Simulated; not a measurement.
# Zr2CF2 monolayer: phonon inputs changed

Wanted: the effect of changed and faulty phonon settings on Zr2CF2 monolayer.

Program: an electronic-structure code. Level of theory: DFT PBE, scalar-relativistic, plane waves, PAW; PAW set soft_1. Results are calculated unless marked as measured.

## Step 1: The starting structure

The cell holds 5 atoms: 1 C, 2 Zr and 2 F. Cell: a = 3.304 Å, b = 3.304 Å, c = 33.200 Å, α = 90.0°, β = 90.0°, γ = 120.0°. Vacuum lies along c.

## Step 2: Linear response at the zone centre

The cell comes from relaxations at this level that are not shown. The zone centre comes first: it holds the modes that light can see, as far as symmetry allows. No field response is asked, since the mesh shows no gap.

input.yaml

```yaml
crystal:
  lattice:
    - [3.3044962338, 0.0, 0.0]
    - [-1.6522481169, 2.8617776852, 0.0]
    - [0.0, 0.0, 33.2]
  atoms:
    - { symbol: C, position: [0.0, 0.0, 0.3012048193] }
    - { symbol: Zr, position: [0.3333333333, 0.6666666667, 0.3382669392] }
    - { symbol: Zr, position: [0.6666666667, 0.3333333333, 0.2641426994] }
    - { symbol: F, position: [0.6666666667, 0.3333333333, 0.3783969159] }
    - { symbol: F, position: [0.3333333333, 0.6666666667, 0.2240127227] }
  periodic: [true, true, false]
kpoints:
  mp_grid: { grid: [12, 12, 1] }
hamiltonian:
  xc: pbe
  pseudopotentials: { kind: paw, paw: { folder: soft_1 } }
scf:
  occupations: { method: methfessel_paxton, width: 0.2 }
output:
  eigenvalues: true
phonons:
  method: dfpt
```

The run is started by

```console
> dft run input.yaml --threads 4 --pin off --max-ram 16384MiB --backend cpu --events-out ev --progress --plain --runs-dir out
```

Numbers of over 12 decimals in the logs are rounded to 6 here.

What it wrote:

```text
Warning: crystal.symmetry: narrowed to the stabiliser of the run's FFT grids — unitary ops 12 → 6. A phonons.method: dfpt run fills in the rows of the dynamical matrix that it does not solve by its symmetry operations, which is exact only for operations that map its FFT grids onto themselves: filled in by any other, the frequencies could depend on the order in which like atoms are typed, or, by more than the grids' own error, on where the crystal sits among the grids' points. Excluded: 6 operations. The run can therefore solve more perturbations, solve them on more k-points, or both, and cost more. [rest of the remark cut]
Engine: dft, aarch64-unknown-linux-gnu
Pseudopotentials: kind: paw
Pseudopotential: C, paw, valence charge 4, recommended cutoff 420 eV (normal), soft_1/C.paw
Pseudopotential: Zr, paw, valence charge 12, recommended cutoff 420 eV (normal), soft_1/Zr.paw
Pseudopotential: F, paw, valence charge 7, recommended cutoff 420 eV (normal), soft_1/F.paw
Functional definition: PBE
  parameter kappa = 0.804
  parameter beta = 0.066725
  exchange = pbe_x(kappa = kappa, mu = beta*pi^2/3)
  correlation = pbe_c(beta = beta)
Crystal: 5 atoms, lattice volume = 313.964 Å³
Basis set: ecut = 420 eV, 6243 PW (Γ), exchange–correlation on 48×48×450 points (8 copies of the dense FFT grid, shifted against one another)
Bands: 26, of which v1, the nominal top of the filled ones, is band 21 counted from 1 (20 counted from 0)
Symmetry: 12 space group operations
k-points: 43 of 144 (irreducible under 2 space group operations, time reversal used)
Non-local potential: C, projectors of the file, l = 0: 2, l = 1: 2, l = 2: 1
Non-local potential: Zr, projectors of the file, l = 0: 3, l = 1: 2, l = 2: 2, l = 3: 1
Non-local potential: F, projectors of the file, l = 0: 2, l = 1: 2, l = 2: 1
PAW form: soft (Blöchl's): semilocal exchange-correlation on the pseudo side does not see the compensation charge
PAW one-centre angular grid: C, 110 points (default); XC on 64 Gauss nodes
PAW one-centre angular grid: Zr, 590 points (default); XC on 64 Gauss nodes
PAW one-centre angular grid: F, 110 points (default); XC on 64 Gauss nodes
Initial density: superposition of atomic densities (neutral atoms: chi_scale 0, normalization atom)
Initial wavefunctions: pseudopotential atomic-orbital guess
Functional: x = pbe(κ = 0.804, μ = 0.219515), c = pbe(β = 0.066725)
SCF iter   1: F=—  HF=-10246.320757 eV  |F-HF|=—  |Δ(HF+E_count)|=         —  Δρ=5.85e-2  dr2=2.01e1  ethr=3.10e-3  ⟨swp⟩=10.0  Hψ=8062  notcnv=0
preconditioner: auto → LDOS  [metal: Δε(μ)=0.065 eV  Ē_g=9.297 eV  σ=0.200 eV  W_gap=0.27  n_scr=20 (ndim 8)  ℏωp=9.8 eV  f_vac=0.754  D(μ)=0.83/eV (n_scr^D=6)  β→1.0]
SCF iter   2: F=—  HF=-10253.209654 eV  |F-HF|=—  |Δ(HF+E_count)|=    6.89e0  S|Δr|=    0.00e0  Δρ=1.04e-1  dr2=5.11e1  ethr=3.10e-3  ⟨swp⟩=9.4  Hψ=12447  notcnv=0  recentre
automatic band count: the SCF goes on with 31 bands, as 26 were too few: they end inside the smearing window of the response
SCF iter   3: F=—  HF=-10241.248874 eV  |F-HF|=—  |Δ(HF+E_count)|=    1.20e1  S|Δr|=    0.00e0  Δρ=9.11e-3  dr2=5.18e-1  ethr=3.10e-3  ⟨swp⟩=6.1  Hψ=4957  notcnv=0  defer=117
SCF iter   4: F=—  HF=-10241.155905 eV  |F-HF|=—  |Δ(HF+E_count)|=   9.30e-2  S|Δr|=    0.00e0  Δρ=5.03e-3  dr2=7.93e-2  ethr=1.23e-3  ⟨swp⟩=4.2  Hψ=3614  notcnv=0  defer=123
SCF iter   5: F=—  HF=-10241.133746 eV  |F-HF|=—  |Δ(HF+E_count)|=   2.22e-2  S|Δr|=    0.00e0  Δρ=1.51e-3  dr2=6.58e-3  ethr=1.89e-4  ⟨swp⟩=3.4  Hψ=3003  notcnv=0  defer=117
SCF iter   6: F=—  HF=-10241.132415 eV  |F-HF|=—  |Δ(HF+E_count)|=   1.33e-3  S|Δr|=    0.00e0  Δρ=4.34e-4  dr2=3.07e-4  ethr=1.57e-5  ⟨swp⟩=3.8  Hψ=2519  notcnv=0  defer=117
SCF iter   7: F=—  HF=-10241.132682 eV  |F-HF|=—  |Δ(HF+E_count)|=   2.67e-4  S|Δr|=    0.00e0  Δρ=2.03e-4  dr2=1.25e-4  ethr=7.31e-7  ⟨swp⟩=3.9  Hψ=3051  notcnv=0  defer=117
SCF iter   8: F=—  HF=-10241.132675 eV  |F-HF|=—  |Δ(HF+E_count)|=   7.12e-6  S|Δr|=    0.00e0  Δρ=5.51e-5  dr2=1.11e-5  ethr=2.98e-7  ⟨swp⟩=2.7  Hψ=1937  notcnv=0  defer=117
SCF iter   9: F=—  HF=-10241.132679 eV  |F-HF|=—  |Δ(HF+E_count)|=   4.26e-6  S|Δr|=    0.00e0  Δρ=9.23e-6  dr2=2.29e-7  ethr=2.64e-8  ⟨swp⟩=3.0  Hψ=2505  notcnv=0  defer=117
SCF iter  10: F=—  HF=-10241.132521 eV  |F-HF|=—  |Δ(HF+E_count)|=   1.58e-4  S|Δr|=    0.00e0  Δρ=2.40e-6  dr2=1.85e-8  ethr=5.46e-10  ⟨swp⟩=3.8  Hψ=3096  notcnv=0  defer=117
SCF iter  11: F=—  HF=-10241.132521 eV  |F-HF|=—  |Δ(HF+E_count)|=   7.82e-8  S|Δr|=    0.00e0  Δρ=7.23e-7  dr2=1.21e-9  ethr=4.41e-11  ⟨swp⟩=3.8  Hψ=2777  notcnv=0  defer=117
SCF iter  12: F=—  HF=-10241.132521 eV  |F-HF|=—  |Δ(HF+E_count)|=   1.89e-8  S|Δr|=    0.00e0  Δρ=2.94e-7  dr2=2.93e-10  ethr=2.88e-12  ⟨swp⟩=2.7  Hψ=2349  notcnv=0  defer=117
SCF iter  13: F=—  HF=-10241.132521 eV  |F-HF|=—  |Δ(HF+E_count)|=  5.82e-10  S|Δr|=    0.00e0  Δρ=8.65e-8  dr2=3.12e-11  ethr=1.00e-12  ⟨swp⟩=3.4  Hψ=2581  notcnv=0  defer=117
SCF iter  14: F=-10241.132521 eV  HF=-10241.132521 eV  |F-HF|=4.00e-11  |Δ(HF+E_count)|=  1.06e-10  S|Δr|=    0.00e0  Δρ=2.16e-8  dr2=9.13e-13  ethr=1.00e-12  ⟨swp⟩=35.7  Hψ=14382  notcnv=0
SCF 1 converged in 14 iterations: F = -10241.132521 eV  dr2 = 9.13e-13
  greatest PAW one-centre occupation: 0.997 electrons in one spin orbital (limit 2), on the Zr atom at site 2 (counted from 0), in its partial waves of l = 0
DFPT response loops at Γ: preconditioner auto → none (partly filled bands, converged f_vac=0.770); β = 0.50; Broyden in place of MSR1
SCF converged after 14 iterations
Stability not checked: this state was not tested for a lower state beside it, because cold or Methfessel-Paxton smearing, or corrected tetrahedra, fill the levels in a way that the test cannot read (fill_not_monotonic; see scf.lower_state_search)
Free energy (F): -10241.132521 eV
Harris-Foulkes:  -10241.132521 eV  (|F-HF|=4.00e-11)
Internal energy: -10241.132490 eV  (E = F + TS)
E sigma→0 (E₀):  -10241.132513 eV
Entropy (-TS):   -0.000031 eV (-0.006 meV/atom)
Fermi energy:    -3.983666 eV
--- Per-component energies (eV) ---
  E_band       = -927.553884
  E_kinetic    = 1117.312451
  E_local      = -107331.015260  (includes V_loc(G=0)·N_el)
  E_nonlocal   = 345.576527
  E_hartree    = 52953.341009
  E_xc         = -513.468249
  E_vxc        = -625.136607  (∫ρ·V_xc dr)
  E_paw        = -6436.790122  (= ΣΔE_a)
  E_vpaw       = -340.974393  (= ΣTr[D̂ρ^β])
  E_aug_tail   = 0.001340  (compensation charges beyond the density's cutoff)
  E_ewald      = 49623.909813
  E_smearing   = -0.000031  (= −TS)
  E_closure    = -0.000000  (closes the sum)
  Σ components = -10241.132521   (vs F -10241.132521, Δ=0.00e0)
--- Band table (eV; the first three rows and the last of 43) ---
  k-point 0: bands = [... 17 lower, -8.2419, -7.0528, -7.0528, -3.8267, -3.8267, -3.5335, -2.1265, -1.7569 (-1.7569°), ... 6 higher]
  k-point 1: bands = [... 17 lower, -8.1729, -7.2395, -7.0690, -4.0714, -3.6812, -3.4746, -1.9717, -1.8478 (-1.8478°), ... 6 higher]
  k-point 2: bands = [... 17 lower, -8.0137, -7.6222, -7.0948, -4.6128, -3.2659, -3.2612, -1.9906, -1.9055, ... 6 higher]
  k-point 42: bands = [... 17 lower, -8.1629, -7.7977, -7.4132, -3.9916, -3.9459, -1.4403, -1.3545, -1.2240, ... 6 higher]
  ° read free of the cell's end (the report's vacuum.weakly_bound_levels)
--- Phonons (Γ-DFPT): 10 representative perturbations + reference, on 43 of 144 k-points (Σ response iterations 49) ---
  ASR residual: 5.463e-5 → 0.000e0 eV/Å²; symmetrization residual: 7.208e-6 eV/Å²
  The last average, over the group as it would stand without the narrowing to the FFT grids, took up to 2.015e-6 eV/Å² of the zone centre's force constants
  ASR residual per site (eV/Å²): 5.46e-5 6.82e-6 3.08e-6 2.71e-5 2.78e-5
  Γ frequencies (cm⁻¹): 0.00 0.00 0.00 161.67 161.67 214.75 214.75 227.99 227.99 233.12 393.74 408.21 582.16 625.75 625.75
  non-analytic LO–TO correction: not included (Born effective charges unavailable; polar crystals: no LO–TO splitting at Γ)
```

Elapsed: 1.9 min, on 4 threads of Arm Neoverse V2, shared host; peak memory 1.6 GiB; 7.3 min of CPU time.

This step gave:

```yaml
gap_on_the_k_mesh: 0 eV
sum_rule_residual_before_enforcement: 5.46e-5 eV/Å²
point_group: -3m
area_per_atom: 1.891 Å²
highest_optical_mode_at_the_zone_centre_no_lo_to_term: 625.8 cm⁻¹
lowest_optical_zone_centre_mode: 161.7 cm⁻¹
```

Patterns of degenerate modes are one choice out of their space. Modes at Γ, with each element's share of the kinetic energy:

```csv
mode,frequency (cm⁻¹),symmetry,C %,Zr %,F %
1,0.0,acoustic,5,78,16
2,0.0,acoustic,5,78,16
3,0.0,acoustic,5,78,16
4,161.7,Eg,0,78,22
5,161.7,Eg,0,78,22
6,214.8,Eg,0,22,78
7,214.8,Eg,0,22,78
8,228.0,Eu,0,16,84
9,228.0,Eu,0,16,84
10,233.1,A1g,0,67,33
11,393.7,A2u,3,14,83
12,408.2,A1g,0,33,67
13,582.2,A2u,92,8,1
14,625.8,Eu,94,6,0
15,625.8,Eu,94,6,0
```

Displacements in mode 4 (161.7 cm⁻¹), the largest set to 1:
```
C1   0.00  0.00  0.00
Zr2  0.14 -0.85  0.00
Zr3 -0.14  0.85  0.00
F4   0.17 -1.00  0.00
F5  -0.17  1.00  0.00
```

Displacements in mode 11 (393.7 cm⁻¹), the largest set to 1:
```
C1   0.00  0.00 -0.35
Zr2  0.00  0.00 -0.19
Zr3  0.00  0.00 -0.19
F4   0.00  0.00  1.00
F5   0.00  0.00  1.00
```

Before it was imposed, the acoustic sum rule was missed by 5.5e-5 eV/Å². Small misses are needed for a sound result but don't prove that mesh and cutoff are converged. The lowest optical mode is real, 162 cm⁻¹.

## Step 3: The dispersion

Stability and thermal properties need the whole zone. Linear response on a 6×6×1 q mesh gives force constants as far as a supercell of that size would.

input.yaml: that of step 2 with these lines changed.

```diff
@@ -23 +23,10 @@
   method: dfpt
+  qmesh: [6, 6, 1]
+  temperatures: { t_max: 1000, t_step: 50 }
+  qpath:
+    path:
+      - [0.0, 0.0, 0.0]
+      - [0.5, 0.0, 0.0]
+      - [0.33333333, 0.33333333, 0.0]
+      - [0.0, 0.0, 0.0]
+    npoints: 10
```

What it wrote:

```text
[...]
Crystal: 5 atoms, lattice volume = 313.964 Å³
Basis set: ecut = 420 eV, 6243 PW (Γ), exchange–correlation on 48×48×450 points (8 copies of the dense FFT grid, shifted against one another)
Bands: 26, of which v1, the nominal top of the filled ones, is band 21 counted from 1 (20 counted from 0)
Symmetry: 12 space group operations
k-points: 19 of 144 (irreducible under 6 space group operations, time reversal used)
[...]
SCF iter   1: F=—  HF=-10246.320901 eV  |F-HF|=—  |Δ(HF+E_count)|=         —  Δρ=5.85e-2  dr2=2.01e1  ethr=3.10e-3  ⟨swp⟩=10.0  Hψ=3548  notcnv=0
[...]
SCF iter  14: F=-10241.132521 eV  HF=-10241.132521 eV  |F-HF|=1.00e-10  |Δ(HF+E_count)|=  5.28e-11  S|Δr|=    0.00e0  Δρ=2.23e-8  dr2=9.08e-13  ethr=1.00e-12  ⟨swp⟩=40.4  Hψ=6577  notcnv=0
SCF 1 converged in 14 iterations: F = -10241.132521 eV  dr2 = 9.08e-13
[...]
phonons: the bands overlap, so this run is a metal and interpolates without the dipole-dipole term. If the crystal is really an insulator or semiconductor, its LO-TO splitting is missing
NSCF: frozen V_eff on 19 k-points
WARN: eigensolver did not converge (k=6): 1 band(s) unlocked after 3 eigensolves, warm-restarted (20 sweeps on the last) at ethr=1.03e-12 eV (storage-precision floor; scheduled 1.00e-12 eV) (lowest unlocked band 30, counted from 0; max residual 4.81e-6 eV among the unlocked bands, 4.81e-6 eV over every band; other slots of this pass that fall short are told together in one closing line; warning suppressed until the next SCF loop or pass starts)
[...]
DFPT response loops at q = (0, 0, 0) (fractional): preconditioner auto → none (partly filled bands, converged f_vac=0.770); β = 0.50; Broyden in place of MSR1
[...]
SCF converged after 14 iterations
[...]
Free energy (F): -10241.132521 eV
[...]
Internal energy: -10241.132490 eV  (E = F + TS)
E sigma→0 (E₀):  -10241.132513 eV
Entropy (-TS):   -0.000031 eV (-0.006 meV/atom)
Fermi energy:    -3.983666 eV
[...]
--- Band table (eV; the first three rows and the last of 19) ---
  k-point 0: bands = [... 17 lower, -8.2419, -7.0528, -7.0528, -3.8267, -3.8267, -3.5335, -2.1265, -1.7569 (-1.7569°), ... 6 higher]
  k-point 1: bands = [... 17 lower, -8.1729, -7.2395, -7.0690, -4.0714, -3.6812, -3.4746, -1.9717, -1.8478 (-1.8478°), ... 6 higher]
  k-point 2: bands = [... 17 lower, -8.0137, -7.6222, -7.0948, -4.6128, -3.2659, -3.2612, -1.9906, -1.9055, ... 6 higher]
  k-point 18: bands = [... 17 lower, -8.0642, -8.0642, -7.3423, -3.5733, -2.7957, -2.7957, -1.3745, -0.9268, ... 6 higher]
  ° read free of the cell's end (the report's vacuum.weakly_bound_levels)
--- Phonons (Γ-DFPT): 10 representative perturbations + reference (Σ response iterations 51) ---
  ASR residual: 3.896e-5 → 0.000e0 eV/Å²; symmetrization residual: 3.881e-6 eV/Å²
[...]
ASR residual per site (eV/Å²): 3.90e-5 1.07e-5 1.41e-5 3.02e-5 2.83e-5
[...]
--- Phonons (arbitrary-q DFPT): 7 irreducible q on the 6×6×1 mesh ---
  q = [0.0000, 0.0000, 0.0000] (star 1, of the zone-centre solve; hermiticity 3.34e-7, symmetrization 7.95e-14, taken by the last average 1.13e-7): -0.00 -0.00 0.00 161.67 161.67 214.75 214.75 227.99 227.99 233.12 393.74 408.21 582.16 625.75 625.75
  q = [0.0000, 0.1667, 0.0000] (star 6, 15 solved perturbations on 78 of 144 k-point pairs; hermiticity 2.71e-7, symmetrization 4.87e-11, taken by the last average 1.24e-7): 45.22 72.40 118.66 165.52 181.69 218.73 220.31 223.16 226.94 242.60 370.03 382.87 578.46 628.45 631.25
[...]
q = [0.1667, 0.1667, 0.0000] (star 6, 10 solved perturbations in 1110 linear systems a pass and spin channel, the states on 144 of 144 k-point pairs; hermiticity 2.53e-7, symmetrization 8.47e-11, taken by the last average 1.46e-7): 100.39 126.33 172.97 181.20 195.36 212.04 220.04 221.76 234.17 247.65 350.51 353.75 569.54 616.98 619.34
[...]
sum rule: each row above includes the acoustic sum rule's correction from the zone centre's row sums; it moved no ω² by more than (0.94 cm⁻¹)²
  mesh force constants: q→R imaginary residual 1.29e-18; ASR residual 3.896e-5 → 0.000e0 eV/Å²; symmetrization residual 1.421e-14 eV/Å²
  interpolated dispersion: 31 rows × 15 modes
  density of states and harmonic sums: on the 24×24×1 q-mesh, interpolated from the force constants of a 6×6×1 supercell (no non-analytic term)
  largest difference from the sums on the solved wave vectors: F 1.69e-2 eV, S 2.18e-5 and C_V 4.94e-6 eV/K
  zero-point energy: 0.272516 eV/cell   skipped modes (ω ≤ 0): 5, of them read as no rigid motion or as one in doubt: 2 (2.083e-2 modes/cell left out, lowest -5.79 cm⁻¹)   left out of the sums: 1.74e-3 of the cell's modes: C_V's classical limit lies that fraction below 3 k_B per atom; for a crystal, a wire or a layer, F and S can be off by more, and a phonons.interpolated_qmesh denser along its periods is the remedy for the sampling
```

Wall time 27 min (4 threads); peak memory 2.9 GiB.

Numbers from this step:

```
sum-rule residual before enforcement                    : 3.90e-5 eV/Å²
lowest frequency on the path                            : -6.053 cm⁻¹
highest frequency on the path or at a solved wavevector : 631.2 cm⁻¹
lowest mode on the q mesh (acoustic modes at Γ apart)   : 45.22 cm⁻¹
```

Frequencies (cm⁻¹) solved at each irreducible wavevector; negative means imaginary. Frequencies by wavevector, by row:

```csv
q in reciprocal lattice units,star,mode 1,mode 2,mode 3,mode 4,mode 13,mode 14,mode 15
0 0 0,1,0,0,0,161.7,582.2,625.8,625.8
0 0.1667 0,6,45.2,72.4,118.7,165.5,578.5,628.5,631.2
0 0.3333 0,6,126.8,137.3,173.7,184.9,567.1,611.7,624.9
0 -0.5 0,3,84.7,162.2,179,180.2,567.2,581,611.6
0.1667 0.1667 0,6,100.4,126.3,173,181.2,569.5,617,619.3
0.1667 0.3333 0,12,157.6,170.3,175.1,186.4,561.9,590.8,613.7
0.3333 0.3333 0,2,141.9,179.3,179.3,182.4,557.9,588.7,588.7
```

Symmetry leaves 7 wavevectors to solve. The lowest mode among them, the acoustic zeros apart, lies at q = (0, 0.167, 0) and is real, 45.2 cm⁻¹. Between them the interpolated path dips to 6i cm⁻¹.

(Continued in part 2 of 2.)

[Logs are printed without paths, hosts, clocks, repeated set-up lines and the standing remarks that a program may print on its own settings, such as how far it seeks lower states.]

[Hosts, paths, dates, database ids (printed as entryN), source tags and the programs' standing remarks are cut or masked in the printed files.]
